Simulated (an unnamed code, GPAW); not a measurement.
**Geometry or basis: what sets the conductance of a Ti chain with an O atom bridging one bond**

How well does a Ti chain with an O atom bridging one bond conduct once its atoms have relaxed, and how much do cheaper levels lose?

Method: unnamed-code plane waves; relaxation of the junction with the lead ends held; PAW set soft_1, in the first sound run; inputs show where later runs differ, in GPAW 26.7.0 and the unnamed code.

Report form: the programs' logs are mostly left out.

### Step 1. The starting structure

The cell holds 17 atoms: 16 Ti and 1 O. Its edges and angles: a = 9.000 Å, b = 9.000 Å, c = 37.000 Å, α = 90.0°, β = 90.0°, γ = 90.0°. Regions: left lead, 8 atoms (8 Ti); channel, 1 atom (1 O); right lead, 8 atoms (8 Ti). Vacuum lies along a and b. The structure is stacked along c, and the current runs across the ab planes.

### Step 2. Relaxing the atoms

Transmission follows bond lengths closely, so the atoms between the held lead ends are relaxed first, from a slightly shaken start that lets symmetry break.

input.yaml

```yaml
crystal:
  lattice:
    - [9.0, 0.0, 0.0]
    - [0.0, 9.0, 0.0]
    - [0.0, 0.0, 37.0]
  atoms:
    - { symbol: Ti, position: [0.5, 0.5, 0.0310810811] }
    - { symbol: Ti, position: [0.5, 0.5, 0.0932432432] }
    - { symbol: Ti, position: [0.5, 0.5, 0.1554054054] }
    - { symbol: Ti, position: [0.5, 0.5, 0.2175675676] }
    - { symbol: Ti, position: [0.5, 0.5, 0.2797297297] }
    - { symbol: Ti, position: [0.5, 0.5, 0.3418918919] }
    - { symbol: Ti, position: [0.5036708748, 0.5011281043, 0.4036162393] }
    - { symbol: Ti, position: [0.4957991938, 0.4936845958, 0.4662313283] }
    - { symbol: O, position: [0.6063015077, 0.4970928135, 0.4998200247] }
    - { symbol: Ti, position: [0.4998271799, 0.4924107239, 0.5345339026] }
    - { symbol: Ti, position: [0.493243848, 0.506198747, 0.596424785] }
    - { symbol: Ti, position: [0.5, 0.5, 0.6581081081] }
    - { symbol: Ti, position: [0.5, 0.5, 0.7202702703] }
    - { symbol: Ti, position: [0.5, 0.5, 0.7824324324] }
    - { symbol: Ti, position: [0.5, 0.5, 0.8445945946] }
    - { symbol: Ti, position: [0.5, 0.5, 0.9067567568] }
    - { symbol: Ti, position: [0.5, 0.5, 0.9689189189] }
kpoints:
  mp_grid: { grid: [1, 1, 2] }
hamiltonian:
  xc: pbe
  pseudopotentials: { kind: paw, paw: { folder: soft_1 } }
scf:
  occupations: { method: fermi_dirac, width: 0.1 }
relax:
  f_tol: 0.03
  max_steps: 80
  constraints: [{ sites: [0, 1, 2, 3, 4, 5, 11, 12, 13, 14, 15, 16] }]
```

Run with:

```sh
dft run input.yaml --threads 4 --pin off --max-ram 8192MiB --backend cpu --events-out ev --progress --plain --runs-dir out
```

Elapsed: 6.1 min, on 4 threads of Arm Neoverse V2, shared host; peak memory 4.2 GiB; 24 min of CPU time.

This run has no spin polarisation, although Ti can carry a moment.

Relaxation path (22 of 27):

```
step  energy less that of the first step (eV)  largest force component (eV/Å)
   1                                   0.0000                         11.2219
   2                                  -1.4184                          5.0301
   3                                  -2.0964                          0.5882
   5                                  -2.3958                          0.7057
   6                                  -2.5014                          0.4476
   7                                  -2.5719                          0.2600
   8                                  -2.6429                          0.3061
  10                                  -2.7901                          0.1971
  11                                  -2.7903                          1.0826
  12                                  -2.8546                          0.7786
  13                                  -2.9245                          0.3132
  15                                  -3.0385                          0.2283
  16                                  -3.0847                          0.1252
  17                                  -3.1085                          0.1288
  18                                  -3.1263                          0.0844
  20                                  -3.1431                          0.0998
  21                                  -3.1483                          0.1015
  22                                  -3.1503                          0.0748
  23                                  -3.1514                          0.0434
  25                                  -3.1530                          0.0738
  26                                  -3.1531                          0.0408
  27                                  -3.1532                          0.0048
```

The atoms that moved most (Å):

| atom | dx | dy | dz | length |
| --- | --- | --- | --- | --- |
| Ti11 | 1.567 | 0.988 | 1.408 | 2.327 |
| Ti10 | 1.107 | 0.865 | 1.844 | 2.318 |
| Ti8 | 1.109 | 0.853 | 0.679 | 1.555 |
| O9 | -0.021 | 0.721 | 1.155 | 1.362 |
| Ti7 | 0.706 | 0.546 | -0.568 | 1.058 |

This step gave:

```
free energy         : -40508.4756 eV
smearing term TS    : 1.838 eV
symmetry operations : 1
```

The relaxation lowered the energy of the cell by 3.15 eV.

### Step 3. Plane-wave reference (PBE)

Plane waves give the reference curve, free of the bias of atom-centred orbitals.

This step: unnamed-code plane waves; Landauer transmission by layers, zero bias; PAW set soft_1 (unnamed code).

input.yaml

```yaml
crystal:
  lattice:
    - [9.0, 0.0, 0.0]
    - [0.0, 9.0, 0.0]
    - [0.0, 0.0, 37.0]
  atoms:
    - { symbol: Ti, position: [0.5, 0.5, 0.0310810811] }
    - { symbol: Ti, position: [0.5, 0.5, 0.0932432432] }
    - { symbol: Ti, position: [0.5, 0.5, 0.1554054054] }
    - { symbol: Ti, position: [0.5, 0.5, 0.2175675676] }
    - { symbol: Ti, position: [0.5, 0.5, 0.2797297297] }
    - { symbol: Ti, position: [0.5, 0.5, 0.3418918919] }
    - { symbol: Ti, position: [0.5821570075, 0.5617798685, 0.3882537868] }
    - { symbol: Ti, position: [0.6190300552, 0.588505864, 0.4845824534] }
    - { symbol: O, position: [0.603993271, 0.577205505, 0.5310318759] }
    - { symbol: Ti, position: [0.6228529011, 0.5884879877, 0.5843675536] }
    - { symbol: Ti, position: [0.667360197, 0.6159887287, 0.6344772952] }
    - { symbol: Ti, position: [0.5, 0.5, 0.6581081081] }
    - { symbol: Ti, position: [0.5, 0.5, 0.7202702703] }
    - { symbol: Ti, position: [0.5, 0.5, 0.7824324324] }
    - { symbol: Ti, position: [0.5, 0.5, 0.8445945946] }
    - { symbol: Ti, position: [0.5, 0.5, 0.9067567568] }
    - { symbol: Ti, position: [0.5, 0.5, 0.9689189189] }
kpoints:
  mp_grid: { grid: [1, 1, 2] }
hamiltonian:
  xc: pbe
  pseudopotentials: { kind: paw, paw: { folder: soft_1 } }
scf:
  occupations: { method: fermi_dirac, width: 0.1 }
output:
  transmission:
    leads: [[0, 1]]
    e_range: [-2, 2]
    de: 0.025
    kmesh: [1, 1]
    reduced_basis: true
  write_potential: true
  write_density: true
  volumetric_format: npy
  elf: true
```

The job ended after 9.6 min (4 threads; peak memory 4.4 GiB).

Numbers from this step:

* free energy: -40508.4761 eV
* lead level: 0 eV from the Fermi level
* transmission at the Fermi level (one spin): 0.4703
* open channels of the lead at the Fermi level (one spin): 4
* step of the potential along the lead: 15.7 meV
* offset of the lead: 0 Å
* filling of the lead less its bulk value, in size: 27.1 meV
* conductance: 0.3718 G₀

One spin. The transmission, zone mean by energy, zero at the Fermi level:

energy (eV), transmission, zone mean and a bar:
```
   -2.000       0.00 
   -1.800       0.00 
   -1.600       0.01 
   -1.400       0.02 
   -1.200       0.09 ##
   -1.000       0.05 #
   -0.800       0.12 ##
   -0.600       0.10 ##
   -0.400       0.12 ##
   -0.200       0.20 ###
    0.000       0.47 ########
    0.100       0.99 #################
    0.200       0.61 ###########
    0.400       0.65 ###########
    0.600       1.35 ########################
    0.650       1.70 ##############################
    0.800       0.36 ######
    1.000       0.13 ##
    1.200       0.52 #########
    1.400       0.52 #########
    1.600       0.68 ############
    1.800       0.22 ####
    2.000       0.85 ###############
```

One spin. Table of open channels, zone mean by energy, zero at the Fermi level:

```csv
energy (eV),"open channels, zone mean"
-2.000,1
-1.900,1
-1.800,1
-1.700,1
-1.600,1
-1.500,1
-1.400,1
-1.300,1
-1.200,3
-1.100,3
-1.000,3
-0.900,4
-0.800,4
-0.700,4
-0.600,4
-0.500,4
-0.400,4
-0.300,4
-0.200,4
-0.100,4
0.000,4
0.100,6
0.200,6
0.300,6
0.400,6
0.500,6
0.600,6
0.700,6
0.800,6
0.900,6
1.000,6
1.100,4
1.200,4
1.300,4
1.400,4
1.500,4
1.600,4
1.700,2
1.800,2
1.900,2
2.000,2
```

Crystal 0, spin -, k parallel (0, 0); distinct values, listed up to 1.5 1/Å. Im kz of the slowest decaying states against energy, zero at the Fermi level:

```
energy (eV)  decay 1 (Å⁻¹)  decay 2 (Å⁻¹)  decay 3 (Å⁻¹)  decay 4 (Å⁻¹)
     -2.000          0.428          0.429          0.484          0.913
     -1.800          0.364          0.366          0.431          0.872
     -1.600          0.285          0.287          0.372          0.828
     -1.400          0.168          0.171          0.303          0.780
     -1.200          0.218          0.728          0.739          0.901
     -1.000         0.0640          0.670          0.680          0.869
     -0.800          0.604          0.615          0.835          0.835
     -0.600          0.527          0.538          0.799          0.799
     -0.400          0.431          0.444          0.761          0.761
     -0.200          0.301          0.317          0.720          0.720
      0.000         7.8e-4          0.675          0.676          0.902
      0.200          0.626          0.627          0.872           1.02
      0.400          0.569          0.570          0.840          0.993
      0.600          0.501          0.502          0.808          0.964
      0.800          0.406          0.408          0.774          0.933
      1.000          0.101          0.131          0.738          0.901
      1.200          0.262          0.263          0.700          0.869
      1.400          0.304          0.304          0.661          0.834
      1.600          0.324          0.324          0.619          0.799
      1.800          0.261          0.263          0.332          0.333
      2.000          0.333          0.333          0.374          0.375
```

Crystal 0, spin -, k parallel (0, 0). The Re kz of states that move upwards by energy, zero at the Fermi level:

| energy (eV) | channel 1 (Å⁻¹) | channel 2 (Å⁻¹) | channel 3 (Å⁻¹) | channel 4 (Å⁻¹) | channel 5 (Å⁻¹) | channel 6 (Å⁻¹) |
| --- | --- | --- | --- | --- | --- | --- |
| -2.0000 | 0.288 | - | - | - | - | - |
| -1.7500 | 0.354 | - | - | - | - | - |
| -1.5000 | 0.414 | - | - | - | - | - |
| -1.2500 | -1.26 | -1.25 | 0.470 | - | - | - |
| -1.0000 | -1.08 | -1.08 | 0.524 | - | - | - |
| -0.7500 | -0.971 | -0.969 | 0.219 | 0.575 | - | - |
| -0.5000 | -0.881 | -0.880 | 0.313 | 0.626 | - | - |
| -0.2500 | -0.801 | -0.800 | 0.383 | 0.675 | - | - |
| 0.0000 | -0.725 | 0.0390 | 0.103 | 0.440 | - | - |
| 0.2500 | -0.648 | -0.647 | 0.372 | 0.383 | 0.490 | 0.770 |
| 0.5000 | -0.565 | -0.564 | 0.535 | 0.538 | 0.544 | 0.816 |
| 0.7500 | -0.464 | -0.463 | 0.577 | 0.677 | 0.682 | 0.861 |
| 1.0000 | -0.215 | -0.198 | 0.616 | 0.810 | 0.814 | 0.906 |
| 1.2500 | 0.654 | 0.950 | 0.952 | 0.956 | - | - |
| 1.5000 | 0.690 | 0.995 | 1.13 | 1.14 | - | - |
| 1.7500 | 0.726 | 1.04 | - | - | - | - |
| 2.0000 | 0.761 | 1.09 | - | - | - | - |

The electrostatic potential energy of an electron (with the applied field's), less the Fermi level, planar mean oscillates, so the rows of the table below give means over windows of 2.29 Å about each position, cut where the curve ends. Its first 14 maxima inside the range that stand out by 2 % of the span (Å: eV): 2.4: 3.06, 4.6: 3.07, 7.0: 3.07, 9.2: 3.10, 11.5: 3.09, 13.5: 2.40, 16.1: 3.47, 18.9: 3.10, 20.3: 3.23, 22.5: 2.69, 25.5: 3.04, 27.8: 3.06, 30.0: 3.06, 32.4: 3.07. Its first 14 minima: 1.2: 1.65, 3.4: 1.65, 5.8: 1.64, 8.0: 1.67, 10.4: 1.63, 12.7: 1.76, 14.4: 1.61, 17.9: 1.65, 19.7: 2.81, 21.6: 1.66, 24.0: 0.629, 26.6: 1.63, 29.0: 1.64, 31.2: 1.64.

The electrostatic potential energy of an electron (with the applied field's), less the Fermi level, planar mean by z; means over each step:

z (Å), electrostatic potential energy of an electron (with the applied field's), less the Fermi level, planar mean (eV) and a bar from the least value:
```
     1.15       2.34 ###################
     3.44       2.34 ###################
     5.72       2.34 ###################
     8.02       2.36 ###################
    10.30       2.35 ###################
    12.59       2.29 ##################
    14.88       2.42 #####################
    17.18       2.56 #######################
    19.46       2.88 ##############################
    21.75       2.23 #################
    24.04       1.41 
    26.34       2.33 ###################
    28.62       2.33 ###################
    30.91       2.34 ###################
    33.21       2.34 ###################
    35.50       2.35 ###################
```

The valence density, planar mean oscillates, so the rows of the table below give means over windows of 2.22 Å about each position, cut where the curve ends. Its first 14 maxima inside the range that stand out by 2 % of the span (Å: e/Å³): 1.2: 0.135, 3.4: 0.134, 5.8: 0.135, 8.0: 0.134, 10.4: 0.135, 12.7: 0.139, 14.4: 0.140, 17.9: 0.142, 19.7: 0.0860, 21.6: 0.138, 23.5: 0.157, 24.3: 0.156, 26.6: 0.135, 29.0: 0.134. Its first 14 minima: 2.4: 0.0207, 4.6: 0.0206, 7.0: 0.0206, 9.2: 0.0208, 11.5: 0.0199, 13.5: 0.0380, 16.1: 0.00733, 18.8: 0.0238, 20.6: 0.0145, 22.5: 0.0353, 24.0: 0.146, 25.5: 0.0222, 27.8: 0.0207, 30.0: 0.0207.

The valence density, planar mean by z; means over each step:

```csv
z (Å),"valence density, planar mean (e/Å³)"
1.11,0.0660
3.33,0.0660
5.55,0.0659
7.77,0.0659
9.99,0.0656
12.21,0.0678
14.43,0.0679
16.65,0.0250
18.87,0.0717
21.09,0.0658
23.31,0.108
25.53,0.0647
27.75,0.0619
29.97,0.0622
32.19,0.0625
34.41,0.0630
36.63,0.0832
```

Electrostatic potential energy in the ca plane at fractional y = 0.577, with atoms of Ti and O within 0.2 Å of it. With pseudopotentials it is smooth inside the atoms' cores, unlike the true potential.

Ten even steps from '0' (-39 eV) to '9' (2 eV), each cell a mean:
```
99999999999999999999999999999999999999999999
99999999999999999999999999999999999999999999
99999999999999999999999999999999999999999999
99999999999999999999999999999999999999999999
99999999999999999999999999999999998888999999
99999999999999999988889999998888886457899999
99999999887889999875457999997545752014899999
99999999753578999730005765884000330002799999
89999988400047998610002300272000130003789998
78888777300027998620002200173000254224689987
47886345300027999841015622586212587653368874
26874124531258999876568988998766898752147862
36875225776689999998889999999888999852257863
67887567888899999999999999999999999875578886
88998888999999999999999999999999999988889988
99999999999999999999999999999999999999999999
99999999999999999999999999999999999999999999
99999999999999999999999999999999999999999999
99999999999999999999999999999999999999999999
99999999999999999999999999999999999999999999
99999999999999999999999999999999999999999999
99999999999999999999999999999999999999999999
99999999999999999999999999999999999999999999
99999999999999999999999999999999999999999999
```
Columns run along c (16.0 Å, from fractional 0.29 to 0.72 of the cell; values clipped at the 3rd and 97th percentile), rows up along a (9.0 Å). Atoms in or near the plane, at fractional coordinates: Ti at (0.39, 0.58), Ti at (0.48, 0.62), O at (0.53, 0.60), Ti at (0.58, 0.62).

ELF in the ca plane at fractional y = 0.577, with atoms of Ti and O within 0.2 Å of it. It is the smooth field of the valence electrons, not physical close to the nuclei.

Ten even steps from '0' (0.00) to '9' (0.80), each cell a mean:
```
00000000000000012345431000001356532000000000
00000000000001234566642000001478752100000000
00001221000012356677652100002579863000001110
00123443100124677777642100001479962000012321
01234664210135788654432111000247852000024542
12346775200125897322211233200024543432136863
24556785100114896113421477510244347885148974
24655674124422694037872699933888438886248973
13542344479842593179884887944878527885247841
12431133587862494168884876953888513442125620
32322443488962496126852899951675333223323423
63323664357631498312311699830121376346632335
53323554442101489632211355410002586335522335
12431222564111478765321122100013785211212422
03541002587421246776421000000124664100013530
14752002588631124566421000000123542100025641
24653102477521011344320000000012221000136652
23542101355310000123210000000001110000135542
12321000123210000011110000000000000000123431
01110000011000000001100000000000000000012211
00000000000000000000000000000000000000000000
00000000000000000000000000000000000000000000
00000000000000000011110000000000000000000000
00000000000000001123320000000122210000000000
```
Columns run along c (16.0 Å, from fractional 0.29 to 0.72 of the cell), rows up along a (9.0 Å). Atoms in or near the plane, at fractional coordinates: Ti at (0.39, 0.58), Ti at (0.48, 0.62), O at (0.53, 0.60), Ti at (0.58, 0.62).

Valence density in the ca plane at fractional y = 0.577, with atoms of Ti and O within 0.2 Å of it. It is the smooth field of the valence electrons, not physical close to the nuclei.

Ten steps, logarithmic in the rise over the least value, from '0' (0 e/Å³) to '9' (11 e/Å³), each cell a mean:
```
00000000000000000000000000000000000000000000
00000000000000000000000000000000000000000000
00000000000000000000000000000000000000000000
00000000000000000000000000000000000000000000
00000000000000000000000000000001111110000000
00000000000000000011111010000112223432100000
00000000111110000123432222212344346774210000
00000111234421111147864455434787558986211100
01111122478752111269986688646999647885321111
21112233689963111268985689745898645554322212
42223444589862111136764577533676433345432223
53224554466631111113322334311232222346643235
43224554333210000011111111100011111235532234
22222332211100000000000000000000011123322222
11111111110000000000000000000000000001111111
00000000000000000000000000000000000000000000
00000000000000000000000000000000000000000000
00000000000000000000000000000000000000000000
00000000000000000000000000000000000000000000
00000000000000000000000000000000000000000000
00000000000000000000000000000000000000000000
00000000000000000000000000000000000000000000
00000000000000000000000000000000000000000000
00000000000000000000000000000000000000000000
```
Columns run along c (16.0 Å, from fractional 0.29 to 0.72 of the cell), rows up along a (9.0 Å). Atoms in or near the plane, at fractional coordinates: Ti at (0.39, 0.58), Ti at (0.48, 0.62), O at (0.53, 0.60), Ti at (0.58, 0.62).

The largest of the program's own error estimates on the conductance is 50 %. T at the Fermi level is 0.470 of 4 open channels a spin.

[end of part 1 of 3]

[Logs are printed without paths, hosts, clocks, repeated set-up lines and the standing remarks that a program may print on its own settings, such as how far it seeks lower states.]

[Hosts, paths, dates, database ids (printed as entryN), source tags and the programs' standing remarks are cut or masked in the printed files.]
